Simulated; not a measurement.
# A low-energy model for TiSe2 (1H sheet): bands, U and J

Aim: U, U′ and J for the Ti d shell of TiSe2 (1H sheet).

Program: an electronic-structure code. Level of theory: non-magnetic PBE, then constrained RPA, plane waves, PAW. Results are calculated unless marked as measured.

### 1. Set-up

The cell holds 3 atoms: 1 Ti and 2 Se. Cell: a = 3.493 Å, b = 3.493 Å, c = 30.368 Å, α = 90.0°, β = 90.0°, γ = 120.0°. Vacuum lies along c.

Structure file:

```cif
data_structure
_symmetry_space_group_name_H-M 'P 1'
_symmetry_Int_Tables_number 1
_cell_length_a 3.4932
_cell_length_b 3.4932
_cell_length_c 30.3681
_cell_angle_alpha 90.000
_cell_angle_beta 90.000
_cell_angle_gamma 120.000
_cell_volume 320.91
loop_
_atom_site_label
_atom_site_type_symbol
_atom_site_fract_x
_atom_site_fract_y
_atom_site_fract_z
_atom_site_occupancy
Ti1 Ti 0.00000 0.00000 0.31210 1
Se2 Se 0.33333 0.66667 0.36540 1
Se3 Se 0.33333 0.66667 0.25879 1
```

The structure was relaxed with PBE. The structure was generated from a model, not taken from a measurement. The runs that relaxed it are not among those shown. The program's search for lower electronic states was switched off, so nothing shows that the state found is the lowest. The default PAW set here is soft_2. Its files were made with PBE. The Coulomb interaction is cut off across the vacuum.

### 2. PBE bands and orbital weights

This step: DFT, PBE, plane waves, PAW.

Input file input.yaml:

```yaml
crystal:
  lattice:
    - [-3.02516119, 1.74657763, 0.0]
    - [0.0, -3.49315525, 0.0]
    - [0.0, 0.0, 30.36808379]
  atoms:
    - { symbol: Ti, position: [0.0, 0.0, 0.3120989803] }
    - { symbol: Se, position: [0.3333333333, 0.6666666667, 0.3654048263] }
    - { symbol: Se, position: [0.3333333333, 0.6666666667, 0.2587931343] }
  periodic: [true, true, false]
kpoints:
  mp_grid: { grid: [12, 12, 1] }
  band_path:
    path:
      - [0.0, 0.0, 0.0]
      - [0.5, 0.0, 0.0]
      - [0.33333333, 0.33333333, 0.0]
      - [0.0, 0.0, 0.0]
    npoints: 10
hamiltonian:
  xc: pbe
scf:
  occupations: { method: gaussian, width: 0.08 }
  n_extra_bands: 19
  max_iter: 150
  lower_state_search: "off"
output:
  eigenvalues: true
  forces: true
  stress: true
  fatbands: true
  write_density: true
  write_potential: true
  elf: true
  volumetric_format: npy
```

Started as:

```bash
> dft run input.yaml --threads 8 --pin off --max-ram 14745MiB --backend cpu --events-out ev --progress --plain --runs-dir out
```

Numbers of over 12 decimals in the logs are rounded to 6 here.

Log:

```text
scf.n_extra_bands = 19 over 22 filled bands (N_el = 44.0): the run solves 41 bands
Engine: dft, aarch64-unknown-linux-gnu
Pseudopotentials: kind: paw
Pseudopotential: Ti, paw, valence charge 12, recommended cutoff 420 eV (normal), Ti.paw
Pseudopotential: Se, paw, valence charge 16, recommended cutoff 420 eV (normal), Se.paw
Functional definition: PBE
  parameter kappa = 0.804
  parameter beta = 0.066725
  exchange = pbe_x(kappa = kappa, mu = beta*pi^2/3)
  correlation = pbe_c(beta = beta)
Crystal: 3 atoms, lattice volume = 320.910 Å³
Basis set: ecut = 420 eV, 6239 PW (Γ), exchange–correlation on 48×48×432 points (8 copies of the dense FFT grid, shifted against one another)
Bands: 41, of which v1, the nominal top of the filled ones, is band 22 counted from 1 (21 counted from 0)
Symmetry: 12 space group operations
Space group: P-6m2 (ITA 187), of the structure as read, at distance tolerance 6.8e-5 Å
k-points: 19 of 144 (time reversal used)
Non-local potential: Ti, projectors of the file, l = 0: 3, l = 1: 2, l = 2: 3, l = 3: 1
Non-local potential: Se, projectors of the file, l = 0: 2, l = 1: 2, l = 2: 3, l = 3: 1
PAW form: soft (Blöchl's): semilocal exchange-correlation on the pseudo side does not see the compensation charge
PAW one-centre angular grid: Ti, 590 points (default); XC on 64 Gauss nodes
PAW one-centre angular grid: Se, 590 points (default); XC on 64 Gauss nodes
Initial density: superposition of atomic densities (neutral atoms: chi_scale 0, normalization atom), corrected by the library's trained network
Initial wavefunctions: pseudopotential atomic-orbital guess
Functional: x = pbe(κ = 0.804, μ = 0.219515), c = pbe(β = 0.066725)
SCF iter   1: F=—  HF=-13440.838672 eV  |F-HF|=—  |Δ(HF+E_count)|=         —  Δρ=2.93e-3  dr2=5.17e-2  ethr=1.77e-3  ⟨swp⟩=9.9  Hψ=4868  notcnv=0  defer=122
preconditioner: auto → Resta (q_TF=auto, 1.959 Å⁻¹)  ε∞=1.5  [insulator: Δε(μ)=0.631 eV  Ē_g=11.986 eV  σ=0.080 eV  W_gap=1.00  n_scr=18 (ndim 8)  ℏωp=8.3 eV  f_vac=0.771  D(μ)=0.00/eV (n_scr^D=0)  ε∞_Penn≈1.5  vacuum switching on, ρ_ref=1.0e-2 e/Å³]
SCF iter   2: F=—  HF=-13440.856366 eV  |F-HF|=—  |Δ(HF+E_count)|=   1.77e-2  Δρ=5.74e-3  dr2=2.40e-1  ethr=1.17e-4  ⟨swp⟩=2.8  Hψ=1272  notcnv=0  defer=261
SCF iter   3: F=—  HF=-13440.834601 eV  |F-HF|=—  |Δ(HF+E_count)|=   2.18e-2  Δρ=1.78e-3  dr2=1.92e-2  ethr=1.17e-4  ⟨swp⟩=2.5  Hψ=822  notcnv=0  defer=261
SCF iter   4: F=—  HF=-13440.833866 eV  |F-HF|=—  |Δ(HF+E_count)|=   7.35e-4  Δρ=4.55e-4  dr2=8.10e-4  ethr=4.36e-5  ⟨swp⟩=1.6  Hψ=608  notcnv=0  defer=261
SCF iter   5: F=—  HF=-13440.834247 eV  |F-HF|=—  |Δ(HF+E_count)|=   3.81e-4  Δρ=1.20e-4  dr2=2.89e-5  ethr=1.84e-6  ⟨swp⟩=2.4  Hψ=839  notcnv=0  defer=261
SCF iter   6: F=—  HF=-13440.834346 eV  |F-HF|=—  |Δ(HF+E_count)|=   9.92e-5  Δρ=6.83e-5  dr2=2.29e-5  ethr=6.57e-8  ⟨swp⟩=3.0  Hψ=1271  notcnv=0  defer=265
SCF iter   7: F=—  HF=-13440.834342 eV  |F-HF|=—  |Δ(HF+E_count)|=   4.19e-6  Δρ=3.08e-5  dr2=4.57e-6  ethr=5.19e-8  ⟨swp⟩=1.9  Hψ=666  notcnv=0  defer=265
SCF iter   8: F=-13440.834341 eV  HF=-13440.834341 eV  |F-HF|=6.23e-8  |Δ(HF+E_count)|=   9.20e-7  Δρ=4.02e-6  dr2=8.30e-8  ethr=2.27e-10  ⟨swp⟩=27.8  Hψ=9389  notcnv=0
SCF 1 converged in 8 iterations: F = -13440.834341 eV  dr2 = 8.30e-8
  greatest PAW one-centre occupation: 1.000 electrons in one spin orbital (limit 2), on the Se atom at site 2 (counted from 0), in its partial waves of l = 2
NSCF: frozen V_eff on 31 k-points
SCF converged after 8 iterations
Free energy (F): -13440.834341 eV
Harris-Foulkes:  -13440.834341 eV  (|F-HF|=6.23e-8)
Internal energy: -13440.834341 eV  (E = F + TS)
E sigma→0 (E₀):  -13440.834341 eV
Fermi energy:    -5.871925 eV
--- Per-component energies (eV) ---
  E_band       = -1581.134945
  E_kinetic    = 508.865271
  E_local      = -103647.991817  (includes V_loc(G=0)·N_el)
  E_nonlocal   = -1184.492198
  E_hartree    = 51396.373190
  E_xc         = -306.391384
  E_vxc        = -318.891893  (∫ρ·V_xc dr)
  E_paw        = -4869.258009  (= ΣΔE_a)
  E_vpaw       = 268.612053  (= ΣTr[D̂ρ^β])
  E_aug_tail   = -0.001112  (compensation charges beyond the density's cutoff)
  E_ewald      = 44662.061719
  E_smearing   = -0.000000  (= −TS)
  E_closure    = -0.000000  (closes the sum)
  Σ components = -13440.834341   (vs F -13440.834341, Δ=0.00e0)
--- Forces (eV/Å), atoms counted from 1 ---
  atom   1  Ti    -0.00000000     0.00000000     0.00000000
  atom   2  Se    -0.00000000     0.00000000     0.00483760
  atom   3  Se    -0.00000000     0.00000000    -0.00483760
  max |Σ_I F_I| component: 7.40e-17 eV/Å
--- 2D stress c σ (N/m, compression-positive) ---
       -0.000536       0.000000       0.000000
        0.000000      -0.000536       0.000000
        0.000000       0.000000       0.000000
  P = ½ c Tr σ = -0.0005 N/m
--- Band table (eV; the first three rows and the last of 19) ---
  k-point 0: bands = [... 18 lower, -7.0329, -6.7397, -6.1714, -6.1714, -4.6846, -3.0476, -3.0476, -2.8611, ... 15 higher]
  k-point 1: bands = [... 18 lower, -6.9930, -6.8873, -6.2957, -6.1939, -4.7433, -3.2406, -3.1009, -2.9692, ... 15 higher]
  k-point 2: bands = [... 18 lower, -7.3152, -6.8849, -6.5943, -6.3265, -4.9544, -3.4137, -3.4062, -3.2282, ... 15 higher]
  k-point 18: bands = [... 18 lower, -9.1617, -8.5513, -8.1663, -6.7019, -4.9453, -4.0714, -3.1081, -2.9141, ... 15 higher]
  ° read free of the cell's end (the report's vacuum.weakly_bound_levels)
```

Wall time 8.8 s (8 threads of Arm Neoverse V2, shared host); peak memory 1 GiB; 66 s of CPU time.

Reading the cycles: dr2 is the Hartree energy of the density residual (eV), the measure of convergence; HF is the Harris–Foulkes estimate of the energy, which meets the free energy F at convergence.

This step gave:

| Quantity | Value |
| --- | --- |
| filled bands | 22 |
| gap | 0.6016 eV |
| valence top at | Γ |
| conduction bottom at | k = (0.400, 0.000, 0.000) |
| least direct gap | 0.9355 eV |

The gap is indirect, with the least direct gap 0.33 eV higher.

Electronic bands along the path, in eV, zero at the Fermi level:

```csv
point,band 19,band 20,band 21,band 22,band 23,band 24,band 25,band 26
Γ,-1.16,-0.87,-0.30,-0.30,1.19,2.82,2.82,3.01
halfway,-2.13,-1.06,-0.87,-0.61,0.60,2.36,2.36,2.62
M,-2.85,-1.62,-0.73,-0.61,0.32,2.00,2.32,3.42
halfway,-2.79,-1.98,-1.84,-0.76,0.67,2.02,2.45,3.16
K,-3.29,-2.68,-2.29,-0.83,0.93,1.80,2.76,2.96
halfway,-2.30,-1.60,-1.18,-0.42,0.55,2.16,2.38,2.49
Γ,-1.16,-0.87,-0.30,-0.30,1.19,2.82,2.82,3.01
```

Of the projections kept (Ti 3d, Se 4p), the largest for each band there; the rest of the weight can lie on other orbitals:

```csv
point,band 19,band 20,band 21,band 22,band 23,band 24,band 25,band 26
Γ,Ti 3d 0.56,Se 4p 0.99,Ti 3d 0.53,Ti 3d 0.53,Ti 3d 0.80,Se 4p 0.53,Se 4p 0.53,Se 4p 0.56
M,Se 4p 0.75,Se 4p 0.55,Se 4p 0.76,Se 4p 0.91,Ti 3d 0.73,Ti 3d 0.94,Ti 3d 0.89,Ti 3d 0.57
K,Se 4p 0.87,Se 4p 0.75,Se 4p 0.97,Se 4p 0.66,Ti 3d 0.90,Ti 3d 0.91,Ti 3d 0.76,Ti 3d 0.62
Γ,Ti 3d 0.56,Se 4p 0.99,Ti 3d 0.53,Ti 3d 0.53,Ti 3d 0.80,Se 4p 0.53,Se 4p 0.53,Se 4p 0.56
```

Valence density in the ca plane at fractional y = 0.667, with atoms of Se within 0.2 Å of it. It is the smooth field of the valence electrons, not physical close to the nuclei.

Ten steps, logarithmic in the rise over the least value, from '0' (0 e/Å³) to '9' (33 e/Å³), each cell a mean:
```
00000000000000000000000111000000000000000000
00000000000000000000000111000000000000000000
00000000000000000001111100111100000000000000
00000000000000000012221101122221000000000000
00000000000000000135642111136642100000000000
00000000000000000258973111259973100000000000
00000000000000000147862111248862100000000000
00000000000000000123432101123431000000000000
00000000000000000011111100111110000000000000
```
Columns run along c (16.0 Å, from fractional 0.02 to 0.55 of the cell), rows up along a (3.5 Å). Atoms in or near the plane, at fractional coordinates: Se at (0.37, 0.33), Se at (0.26, 0.33).

Electrostatic potential energy in the ca plane at fractional y = 0.667, with atoms of Se within 0.2 Å of it. With pseudopotentials it is smooth inside the atoms' cores, unlike the true potential.

Ten even steps from '0' (-24 eV) to '9' (0 eV), each cell a mean:
```
99999999999999999998887545678899999999999999
99999999999999999999887534678999999999999999
99999999999999999988777655677789999999999999
99999999999999999852136777741147999999999999
99999999999999999601202787501203899999999999
99999999999999998404520687304521799999999999
99999999999999998503411687403412799999999999
99999999999999999720004777620015899999999999
99999999999999999976567666765578999999999999
```
Columns run along c (16.0 Å, from fractional 0.02 to 0.55 of the cell; values clipped at the 3rd and 97th percentile), rows up along a (3.5 Å). Atoms in or near the plane, at fractional coordinates: Se at (0.37, 0.33), Se at (0.26, 0.33).

### 3. Constrained RPA: Ti d, bands c1 to c5, 6×6×1 mesh, medium accuracy

Constrained RPA screens the interaction with every transition except those inside the target bands, which a later many-body model would treat itself.

This step: constrained RPA on PBE, plane waves, PAW.

input.yaml, the sections that differ from step 2:

```yaml
kpoints:
  mp_grid: { grid: [12, 12, 1] }
output:
  crpa:
    kmesh: [6, 6, 1]
    target_bands: [c1, c5]
    projections: [{ species: Ti, l: d, shell: 3 }]
  local_orbitals:
    kmesh: [12, 12, 1]
    orbitals: [{ species: Ti, l: d, shell: 3 }]
    window: { bands: [c1, c5] }
    seedname: lo
# crystal, hamiltonian, scf: as in step 2
```

Log:

```text
[...]
Crystal: 3 atoms, lattice volume = 320.910 Å³
Basis set: ecut = 420 eV, 6239 PW (Γ)
Bands: 41, of which v1, the nominal top of the filled ones, is band 22 counted from 1 (21 counted from 0)
Symmetry: 12 space group operations
[...]
k-points: 19 of 144 (time reversal used)
[...]
SCF iter   1: F=—  HF=-13440.838749 eV  |F-HF|=—  |Δ(HF+E_count)|=         —  Δρ=2.93e-3  dr2=5.17e-2  ethr=1.77e-3  ⟨swp⟩=9.9  Hψ=4868  notcnv=0  defer=122
[...]
SCF iter   8: F=-13440.834348 eV  HF=-13440.834348 eV  |F-HF|=6.54e-8  |Δ(HF+E_count)|=   9.55e-7  Δρ=3.98e-6  dr2=8.15e-8  ethr=2.27e-10  ⟨swp⟩=18.2  Hψ=6561  notcnv=0
SCF 1 converged in 8 iterations: F = -13440.834348 eV  dr2 = 8.15e-8
[...]
NSCF: frozen V_eff on 22 k-points
[...]
cRPA screening: q 1/36
cRPA screening: q 2/36
cRPA screening: q 8/36 (q-point 3)
cRPA screening: q 14/36 (q-point 4)
cRPA screening: q 17/36 (q-point 8)
cRPA screening: q 23/36 (q-point 9)
cRPA screening: q 35/36 (q-point 15)
SCF converged after 8 iterations
Free energy (F): -13440.834348 eV
[...]
Internal energy: -13440.834348 eV  (E = F + TS)
E sigma→0 (E₀):  -13440.834348 eV
Fermi energy:    -5.871886 eV
[...]
--- Band table (eV; the first three rows and the last of 19) ---
  k-point 0: bands = [... 18 lower, -7.0328, -6.7397, -6.1713, -6.1713, -4.6845, -3.0475, -3.0475, -2.8610, ... 15 higher]
  k-point 1: bands = [... 18 lower, -6.9930, -6.8872, -6.2957, -6.1939, -4.7433, -3.2405, -3.1009, -2.9692, ... 15 higher]
  k-point 2: bands = [... 18 lower, -7.3152, -6.8848, -6.5943, -6.3265, -4.9544, -3.4136, -3.4062, -3.2281, ... 15 higher]
  k-point 18: bands = [... 18 lower, -9.1617, -8.5512, -8.1663, -6.7018, -4.9453, -4.0713, -3.1081, -2.9141, ... 15 higher]
  the weakly bound empty levels are not read free of the cell's end (no_gap_told)
--- cRPA (band scheme, projected local orbitals): target bands 23..27 (1-based), 5 Wannier function(s), 6×6×1 mesh, 54 bands' worth read of 59 solved, ecut_chi 136.0 eV, v(q+G=0) probe_charge, pair densities all_electron ---
  χ-basis size per q: N_G = 1125..1191
  window electrons = 0.0000, filled by tetrahedron_uncorrected; constrained ε̄⁻¹(q = 0, 0) head = 0.412361; min gauge Gram eig = 0.4264
  Kanamori averages over each shell's own Wannier functions (sites counted from 0, functions from 1):
    Site 0, 3D, 5 of 5 d orbitals (Wannier functions 1, 2, 3, 4, 5; wannier90's mr 1, 2, 3, 4, 5):
      screened: U = 2.0137 eV, U' = 1.4612 eV, J = 0.2546 eV
      screened d-shell averages: U_bar = F0 = 1.5717 eV, J_bar = 0.3651 eV
      screened, to within: U = 3.3e-3 eV, U' = 3.3e-3 eV, J = 5.2e-4 eV
      screened d-shell averages, to within: U_bar = 2.3e-3 eV, J_bar = 7.6e-4 eV
      bare: V = 12.2034 eV, V' = 11.3483 eV, J = 0.3850 eV
      bare d-shell averages: V_bar = F0 = 11.5193 eV, J_bar = 0.5560 eV
  Hermiticity witness max|P − P†| over intra, direct and exchange elements: 1.78e-14 eV (screened), 3.47e-17 eV (bare)
  Reality witness max|Im| over intra, direct and exchange elements: 9.64e-10 eV (screened), 2.11e-16 eV (bare)
```

The job ended after 2.3 min (8 threads; peak memory 2.9 GiB; 17 min of CPU time).

Numbers from this step:

| Property | Result |
| --- | --- |
| U | 2.014 eV |
| U prime (inter-orbital) | 1.461 eV |
| J | 0.2546 eV |
| bare V | 12.20 eV |
| bare J | 0.3850 eV |
| stated bound on U | 0.003241 eV |
| U over bare V | 0.1650 |
| electrons in the window | 0 |
| head of the constrained inverse dielectric matrix | 0.4124 |
| least eigenvalue of the projection's overlap | 0.4264 |
| target functions | 5 |
| bands in the sums | 54 |
| r.m.s. miss of the model bands | 0.001222 eV |
| width of the target bands | 3.391 eV |
| weight of the projected orbitals in the window | 0.6829 |

On the Ti d shell, screening brings the on-site interaction from 12.2 eV down to U = 2.01 eV.

Kanamori averages over each shell's functions. Crpa shells, by row:

```csv
site,element,shell,orbitals,U (eV),U' (eV),J (eV),bare V (eV),bare V' (eV),bare J (eV),bound on U (eV)
1,Ti,3D,5,2.014,1.461,0.2546,12.2,11.35,0.385,0.003241
```

Density-density elements U_iijj, eV. U matrix, by row:

```csv
orbital,Ti1 dz2,Ti1 dxz,Ti1 dyz,Ti1 dx2-y2,Ti1 dxy
Ti1 dz2,2.412,1.606,1.606,1.465,1.465
Ti1 dxz,1.606,1.845,1.345,1.382,1.389
Ti1 dyz,1.606,1.345,1.845,1.389,1.382
Ti1 dx2-y2,1.465,1.382,1.389,1.983,1.581
Ti1 dxy,1.465,1.389,1.382,1.581,1.983
```

Exchange elements U_ijji, eV. J matrix, by row:

```csv
orbital,Ti1 dz2,Ti1 dxz,Ti1 dyz,Ti1 dx2-y2,Ti1 dxy
Ti1 dz2,-,0.203,0.203,0.356,0.356
Ti1 dxz,0.203,-,0.25,0.248,0.24
Ti1 dyz,0.203,0.25,-,0.24,0.248
Ti1 dx2-y2,0.356,0.248,0.24,-,0.201
Ti1 dxy,0.356,0.24,0.248,0.201,-
```

Projected local orbitals of the target window. The electronic bands at the labelled points (eV, zero at the Fermi level; # counts the bands kept):

```csv
point,#1,#2,#3,#4
Γ,1.19,2.82,2.82,3.01
halfway,0.60,2.36,2.36,2.62
M,0.32,2.00,2.32,3.42
halfway,0.67,2.02,2.45,3.16
K,0.93,1.80,2.76,2.96
halfway,0.55,2.16,2.39,2.49
Γ,1.19,2.82,2.82,3.01
```

The same for Kohn-Sham, solved directly:

```csv
point,#1,#2,#3,#4
Γ,1.19,2.82,2.82,3.01
M,0.32,2.00,2.32,3.42
K,0.93,1.80,2.76,2.96
Γ,1.19,2.82,2.82,3.01
```

The first set of electronic bands as a text plot (rows in eV, shown from 0.3 to 3.0 only):

```
    2.9 | ****                               **              ***
    2.8 |***        **                  ***    ***         **   *
    2.7 |   ****                      **   **     **       *****
    2.6 |   **  ****                **                   ****
    2.5 |     ****                 *         **     *******
    2.3 |       *******************            ************
    2.2 |           **                                ***
    2.1 |             **                       *******
    2.0 |               *************        **
    1.9 |                            ***   **
    1.8 |                               ***
    1.7 |
    1.6 |
    1.5 |
    1.4 |
    1.2 |*                                                      *
    1.1 | ****                                               ***
    1.0 |     **                                           **
    0.9 |                             *******            **
    0.8 |       **                   *
    0.7 |                          **        **       ***
    0.6 |         **              *            ***  **
    0.5 |           **         ***                **
    0.4 |             *********
         Γ                   M           K                      Γ
```

Onsite levels, by row:

```csv
orbital,level less Fermi level (eV)
Ti1 dz2,1.557
Ti1 dxz,3.183
Ti1 dyz,3.183
Ti1 dx2-y2,1.843
Ti1 dxy,1.843
```

Largest distinct elements between sites. Hoppings, by row:

```csv
from,to,cell,distance (Å),t (eV)
Ti1 dx2-y2,Ti1 dz2,1 1 0,3.493,0.3083
Ti1 dz2,Ti1 dxy,1 1 0,3.493,0.3052
Ti1 dx2-y2,Ti1 dxy,1 1 0,3.493,-0.2692
Ti1 dz2,Ti1 dxy,0 1 0,3.493,0.2289
Ti1 dz2,Ti1 dx2-y2,0 -1 0,3.493,-0.2203
Ti1 dxy,Ti1 dxy,0 1 0,3.493,0.2105
Ti1 dx2-y2,Ti1 dxy,0 1 0,3.493,0.1842
Ti1 dxz,Ti1 dyz,-2 0 0,6.986,-0.1759
Ti1 dx2-y2,Ti1 dx2-y2,1 0 0,3.493,0.1614
Ti1 dyz,Ti1 dyz,0 2 0,6.986,0.127
Ti1 dx2-y2,Ti1 dxy,-1 0 0,3.493,-0.0992
Ti1 dxz,Ti1 dxz,-1 -1 0,3.493,-0.093
```

(Part 1 of 2 ends here.)

[Paths, hosts, dates, memory and timing lines, banners, echoed tables and standing remarks are left out of the program output.]

[Logs are printed without paths, hosts, clocks, repeated set-up lines and the standing remarks that a program may print on its own settings, such as how far it seeks lower states.]

[Runs of the session that timed out or met a known fault of the program may be left out.]

[Hosts, paths, dates, database ids (printed as entryN), source tags and the programs' standing remarks are cut or masked in the printed files.]
